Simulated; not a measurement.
# Static equation of state of random alloy of the zinc-blende GaAs-GaSb line, x = 0.75 (64 atoms)

The cell holds 64 atoms: 32 Ga, 8 As and 24 Sb. Cell: a = 12.288 Å, b = 12.301 Å, c = 12.262 Å, α = 89.4°, β = 90.7°, γ = 89.4°. It derives from GaAs and GaSb. The starting structure: Zinc-blende GaAs-GaSb: 64 atoms, 24 of 32 As sites given to Sb at random, cell and internal coordinates interpolated linearly between the end members (Vegard's rule); not relaxed, displaced by a Gaussian of 0.02 Å. Lattice constants are starting values near those of PBE.

Calculated with an electronic-structure code: Kohn-Sham DFT, PBE, PAW (set soft_2), plane waves; cutoff 420 eV, Γ point, gaussian smearing of 0.05 eV. Cell and atoms were relaxed first, to V0 = 28.956 Å³ an atom at a residual P0 = 0.007 GPa. The cell was then scaled evenly, and the atoms were relaxed at each volume.

| volume (Å³/atom) | pressure (GPa) |
| --- | --- |
| 26.061 | 5.297 |
| 27.219 | ? |
| 28.088 | 1.520 |
| 29.825 | -1.267 |
| 30.694 | -2.315 |

**Question.** Fit the third-order Birch–Murnaghan equation to the rows given and interpolate to the withheld row.

Worked fit:

Take the Eulerian strain f = ½[(V0/V)^(2/3) − 1] and the normalised pressure F = (P − P0) / [3f(1 + 2f)^(5/2)]. The third-order Birch–Murnaghan equation is then the line F = B0 + (3/2)B0(B′ − 4) f, so u = f and v = F.

```
      u = f  v = F (GPa)
  0.0363832      40.6575
  0.0102568      46.7315
-0.00975650      45.7530
 -0.0190505      44.7733
```

With n = 4: mean u = 0.00445826, mean v = 44.4788, Σ(u − ū)² = 0.0018075, Σ(u − ū)(v − v̄) = -0.13397. Slope b = -0.13397 / 0.0018075 = -74.115; intercept a = v̄ − b ū = 44.809.

So B0 = a = 44.8 GPa and B′ = 4 + 2b/(3a) = 2.90. At the withheld volume f = 0.02106, F = a + b f = 43.25 GPa, and P = P0 + 3f(1 + 2f)^(5/2) F.

Prediction at 27.219: 3.036 GPa. The run gave 3.237 GPa, so the fit is low by 0.20 GPa (6.2 % of the value).

B′ = 2.9 lies outside the range of 3 to 6 that is common for dense crystals. The series isn't one smooth equation of state: even a line fitted to all rows, the withheld one included, misses F by up to 6.3 %. B0 and B′ are then only the numbers of this fit, not moduli of the material. Among the rows given, the largest miss of the fit is at 26.061, by 0.19 GPa (2.5 % of the range of the table).

Limits: Static cells at zero temperature; the cell shape is held. The program notes that the SCF threshold of these relaxations is loose for the stress. Only the Γ point is sampled, in a cell whose shortest periodic width is 12 Å.

Measured cost of this study's runs, whether or not they are used above (PBE, Ga4Sb3As, 64 atoms, k-mesh 1×1×1, cutoff 420 eV), all on 4 threads of Arm Neoverse V1, shared host:

| run | runs | wall time |
| --- | --- | --- |
| SCF and DOS | 1 | 51 s |
| relaxation of atoms | 5 | 68 s to 2 min each |

[Logs are printed without paths, hosts, clocks, repeated set-up lines and the standing remarks that a program may print on its own settings, such as how far it seeks lower states.]

[Hosts, paths, dates, database ids (printed as entryN), source tags and the programs' standing remarks are cut or masked in the printed files.]
